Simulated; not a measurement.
**Ge3H (hydrogen-terminated (001) film, symmetric dihydride, 12 layers): the gap up the ladder of methods**

Wanted: a ladder of band gaps for Ge3H (hydrogen-terminated (001) film, symmetric dihydride, 12 layers), cheapest first.

Program: an electronic-structure code. Level of theory: density functionals, hybrids and G0W0, plane waves, PAW. Results are calculated unless marked as measured.

Report form: the programs' logs are mostly left out.

In doubt: masses and optical values from hybrid runs of this build are listed as unsure (step 6), which bears on the screening that GW takes from such a start.

## (1) The starting structure

The cell holds 16 atoms: 12 Ge and 4 H. Cell: a = 4.001 Å, b = 4.001 Å, c = 57.900 Å, α = 90.0°, β = 90.0°, γ = 90.0°. It derives from Ge. Vacuum lies along c.

The structure was relaxed with PBEsol (ions only). The runs that relaxed it are not among those shown. The Coulomb interaction is cut off across the vacuum.

## (2) PBEsol on the 6×6×1 mesh

The cheap functional maps the bands first; the places of the edges decide which points the dearer methods must see.

This step: DFT, PBEsol, plane waves, PAW; PAW set soft_1.

Input file input.yaml:

```yaml
crystal:
  lattice:
    - [4.000810168, 0.0, 0.0]
    - [0.0, 4.000810168, 0.0]
    - [0.0, 0.0, 57.9]
  atoms:
    - { symbol: Ge, position: [0.0, 0.0, 0.366173649] }
    - { symbol: Ge, position: [1.0, 0.5, 0.3900647098] }
    - { symbol: Ge, position: [0.5, 0.5, 0.4144551672] }
    - { symbol: Ge, position: [0.5, 1.0, 0.4388543151] }
    - { symbol: Ge, position: [0.0, 0.0, 0.4633043648] }
    - { symbol: Ge, position: [1.0, 0.5, 0.4877660113] }
    - { symbol: Ge, position: [0.5, 0.5, 0.5122339887] }
    - { symbol: Ge, position: [0.5, 1.0, 0.5366956352] }
    - { symbol: Ge, position: [0.0, 0.0, 0.5611456849] }
    - { symbol: Ge, position: [1.0, 0.5, 0.5855448328] }
    - { symbol: Ge, position: [0.5, 0.5, 0.6099352902] }
    - { symbol: Ge, position: [0.5, 1.0, 0.633826351] }
    - { symbol: H, position: [0.3048298095, 1.0, 0.3500164872] }
    - { symbol: H, position: [0.6951701905, 1.0, 0.3500164872] }
    - { symbol: H, position: [0.1951701905, 1.0, 0.6499835128] }
    - { symbol: H, position: [0.8048298095, 0.0, 0.6499835128] }
  periodic: [true, true, false]
kpoints:
  mp_grid: { grid: [6, 6, 1] }
  band_path:
    path: [[0, 0, 0], [0.5, 0, 0], [0.5, 0.5, 0], [0, 0.5, 0], [0, 0, 0]]
    npoints: 10
hamiltonian:
  xc: pbesol
  pseudopotentials: { kind: paw, paw: { folder: soft_1 }, xc_functional: pbe }
scf:
  occupations: { method: fermi_dirac, width: 0.02 }
  n_extra_bands: 9
output:
  eigenvalues: true
  write_density: true
  write_potential: true
  elf: true
  volumetric_format: npy
```

Run with:

```
$ dft run input.yaml --threads 3 --pin off --max-ram 92160MiB --backend cuda --events-out ev --progress --plain --runs-dir out --devices 1 --max-vram 13GiB
```

It took 19 s on 1 × NVIDIA H100 80GB HBM3 (shared by 6 runs) with 3 threads of AMD EPYC 7R13 (Zen 3), shared host; peak memory 1.5 GiB.

Numbers from this step:

```yaml
filled_bands: 86
gap: 0.6625 eV
valence_top_at: Γ
conduction_bottom_at: Γ
least_direct_gap: 0.6625 eV
cell_height: 57.9 Å
thickness_between_outer_atoms: 17.37 Å
ionisation_potential_top_face: 4.389 eV
electron_affinity_top_face: 3.727 eV
```

The gap is direct, at Γ.

## (3) PBEsol+SOC on the 6×6×1 mesh

The many-body steps leave out spin-orbit coupling, so its effect is taken from a two-component run, with twice the bands.

This step: DFT, PBEsol with spin-orbit coupling, plane waves, PAW; PAW set soft_1.

input.yaml, as its differences from that of step 2:

```diff
@@ -26,15 +26,14 @@
   band_path:
-    path: [[0, 0, 0], [0.5, 0, 0], [0.5, 0.5, 0], [0, 0.5, 0], [0, 0, 0]]
-    npoints: 10
+    path: [[0.0, 0.0, 0.0], [0.5, 0.0, 0.0], [0.5, 0.5, 0.0], [0.0, 0.5, 0.0]]
+    npoints: 1
 hamiltonian:
   xc: pbesol
-  pseudopotentials: { kind: paw, paw: { folder: soft_1 }, xc_functional: pbe }
+  pseudopotentials: { kind: paw_fr, paw: { folder: soft_1 }, xc_functional: pbe }
 scf:
   occupations: { method: fermi_dirac, width: 0.02 }
-  n_extra_bands: 9
+  n_extra_bands: 18
+magnetization:
+  noncollinear: true
+  spin_orbit: true
 output:
   eigenvalues: true
-  write_density: true
-  write_potential: true
-  elf: true
-  volumetric_format: npy
```

Wall time 18 s (1 × NVIDIA H100 80GB HBM3 (shared by 6 runs) with 3 threads); peak memory 1.5 GiB; 31 s of CPU time.

This step gave:

```
gap                             : 0.5839 eV
valence top at                  : Γ
conduction bottom at            : Γ
least direct gap                : 0.5839 eV
cell height                     : 57.9 Å
thickness between outer atoms   : 17.37 Å
ionisation potential (top face) : 4.307 eV
electron affinity (top face)    : 3.723 eV
```

The gap stands −0.08 eV against PBEsol.

## (4) HSE06 on the 6×6×1 mesh

The screened hybrid is the usual rung above semilocal functionals: a quarter of exact exchange, cut off beyond a few ångström.

This step: DFT, HSE06, plane waves, PAW; PAW set soft_1.

input.yaml, as its differences from that of step 3:

```diff
@@ -29,10 +29,7 @@
 hamiltonian:
-  xc: pbesol
-  pseudopotentials: { kind: paw_fr, paw: { folder: soft_1 }, xc_functional: pbe }
+  xc: hse06
+  pseudopotentials: { kind: paw, paw: { folder: soft_1 } }
 scf:
-  occupations: { method: fermi_dirac, width: 0.02 }
-  n_extra_bands: 18
-magnetization:
-  noncollinear: true
-  spin_orbit: true
+  occupations: { method: fixed }
+  n_extra_bands: 9
 output:
```

Elapsed: 3.9 min, on 1 × NVIDIA H100 80GB HBM3 (shared by 6 runs) with 3 threads; peak memory 4 GiB; 6 min of CPU time.

This step gave:

```
gap                             : 1.426 eV
valence top at                  : Γ
conduction bottom at            : Y
least direct gap                : 1.432 eV
ionisation potential (top face) : 4.726 eV
electron affinity (top face)    : 3.300 eV
```

The gap stands +0.76 eV against PBEsol, and the conduction bottom moves to (0.000, 0.500, 0.000).

## (5) G0W0@PBEsol, 4×4×1 mesh, 1366 empty bands, screening to 75 eV, PAW set soft_1 files

Now the one-shot GW correction: screening in the RPA, then the self-energy of the levels asked for. This step takes PAW set soft_1 files.

This step: G0W0 on PBEsol, plane waves, PAW; PAW set soft_1.

input.yaml, as its differences from that of step 4:

```diff
@@ -24,13 +24,14 @@
 kpoints:
-  mp_grid: { grid: [6, 6, 1] }
-  band_path:
-    path: [[0.0, 0.0, 0.0], [0.5, 0.0, 0.0], [0.5, 0.5, 0.0], [0.0, 0.5, 0.0]]
-    npoints: 1
+  mp_grid: { grid: [4, 4, 1] }
 hamiltonian:
-  xc: hse06
-  pseudopotentials: { kind: paw, paw: { folder: soft_1 } }
+  xc: pbesol
+  pseudopotentials: { kind: paw, paw: { folder: soft_1 }, xc_functional: pbe }
 scf:
   occupations: { method: fixed }
-  n_extra_bands: 9
-output:
-  eigenvalues: true
+  convergence: { dr2_threshold: 1.0e-10 }
+gw:
+  n_empty_bands: 1366
+  ecut_chi: 75.0
+  qp_bands: [v4, c4]
+  qp_kpoints: band_edges
+  screening: { model: contour_deformation }
```

It took 2.2 min on 1 × NVIDIA H100 80GB HBM3 (shared by 6 runs) with 3 threads; peak memory 7.9 GiB; 3.2 min of CPU time.

Numbers from this step:

```
bands summed                                 : 1452
plane waves in the screening matrix          : 1293
G0W0 gap on the mesh                         : 1.097 eV
k of the valence top                         : 0, 0, 0
k of the conduction bottom                   : 0, -0.5, 0
starting gap on the mesh                     : 0.6549 eV
least direct G0W0 gap on the computed points : 1.122 eV
```

The gap on the mesh goes from 0.65 eV to 1.10 eV, a correction of +0.44 eV, though a band edge has moved to another state.

## (6) G0W0@HSE06, 4×4×1 mesh, 635 empty bands, screening to 45 eV, PAW set soft_1 files

One-shot GW remembers its start. Another functional's orbitals and levels show by how much. Bands and cutoff are not those of the step before, so part of the change comes from them.

This step: G0W0 on HSE06, plane waves, PAW; PAW set soft_1.

input.yaml, as its differences from that of step 5:

```diff
@@ -26,10 +26,9 @@
 hamiltonian:
-  xc: pbesol
-  pseudopotentials: { kind: paw, paw: { folder: soft_1 }, xc_functional: pbe }
+  xc: hse06
+  pseudopotentials: { kind: paw, paw: { folder: soft_1 } }
 scf:
   occupations: { method: fixed }
-  convergence: { dr2_threshold: 1.0e-10 }
 gw:
-  n_empty_bands: 1366
-  ecut_chi: 75.0
+  n_empty_bands: 635
+  ecut_chi: 45
   qp_bands: [v4, c4]
```

It took 7.3 min on 1 × NVIDIA H100 80GB HBM3 (shared by 6 runs) with 3 threads; peak memory 5.6 GiB; 10 min of CPU time.

Numbers from this step:

```yaml
bands_summed: 721
plane_waves_in_the_screening_matrix: 587
g0w0_gap_on_the_mesh: 1.392 eV
k_of_the_valence_top: 0, 0, 0
k_of_the_conduction_bottom: 0, 0, 0
starting_gap_on_the_mesh: 1.456 eV
least_direct_g0w0_gap_on_the_computed_points: 1.392 eV
```

Against the run with 4×4×1 mesh, 1366 empty bands, screening to 75 eV, PAW set soft_1 files on PBEsol, the gap moves by +0.30 eV, while the start moved by +0.80 eV.

## (7) Gap and cost by level

Times are wall times on 1 × NVIDIA H100 80GB HBM3 (shared by 6 runs) with 3 threads of AMD EPYC 7R13 (Zen 3), shared host, good to a factor of about two. G0W0 rows are gaps on the mesh, lowered by the amount that the mesh misses the start's edges, a rough step that assumes the same correction there, and left as they are where G0W0 moved an edge. Each GW time includes its own self-consistent start, and the row with a band path holds that path's cost.

```tsv
level	mesh	empty bands, cutoff	gap (eV)	least direct gap (eV)	time
PBEsol	6×6×1	-	0.66	0.66	19 s
PBEsol+SOC	6×6×1	-	0.58	0.58	18 s
HSE06	6×6×1	-	1.43	1.43	3.9 min
G0W0@PBEsol	4×4×1	1366, 75 eV	1.10	-	2.2 min
G0W0@HSE06	4×4×1	635, 45 eV	1.39	-	7.3 min
```

## (8) Results

```yaml
pbesol: 0.66 eV
pbesol_soc: 0.58 eV
hse06: 1.43 eV
g0w0_pbesol: 1.10 eV (1452 bands)
g0w0_hse06: 1.39 eV (721 bands)
how_g0w0_is_read: gap on the mesh, lowered by the amount that the mesh misses the start's edges, a rough step that assumes the same correction there
known_limits: not at the basis limit; coarse mesh for a sheet; no spin-orbit coupling
```

No functional comes within 0.25 eV of G0W0@PBEsol. Of the functionals, HSE06 lies nearest G0W0@PBEsol (+0.33 eV). The G0W0 values span 0.30 eV over their starting points, which themselves span 0.80 eV; the highest and lowest are at different counts of bands, so the spread is not like for like. Spin-orbit coupling changes the PBEsol gap by −0.08 eV; only rows marked SOC hold it. G0W0 puts an edge on another state, which the coupling can shift by another amount. The G0W0 rows differ in bands and cutoff, so their differences hold a basis part of either sign. Bands and cutoff are finite, so the gap is not at the basis limit. The miss can reach some tenths of an eV and take either sign; the mesh is an error of its own. In a film the band edges may be surface states, so its gap need not approach the bulk's. At these cutoffs the gaps of films stand short of the band limit, often by tenths of an eV, while the trend with thickness is less touched. The mesh in the plane is coarse for a sheet; gap and any exciton binding can still move on denser ones.

[Paths, hosts, dates, memory and timing lines, banners, echoed tables and standing remarks are left out of the program output.]

[Logs are printed without paths, hosts, clocks, repeated set-up lines and the standing remarks that a program may print on its own settings, such as how far it seeks lower states.]

[Runs of the session that timed out or met a known fault of the program may be left out.]

[Cells called generated may have been cut or substituted from an entry of the Crystallography Open Database or the Materials Project.]

[Hosts, paths, dates, database ids (printed as entryN), source tags and the programs' standing remarks are cut or masked in the printed files.]
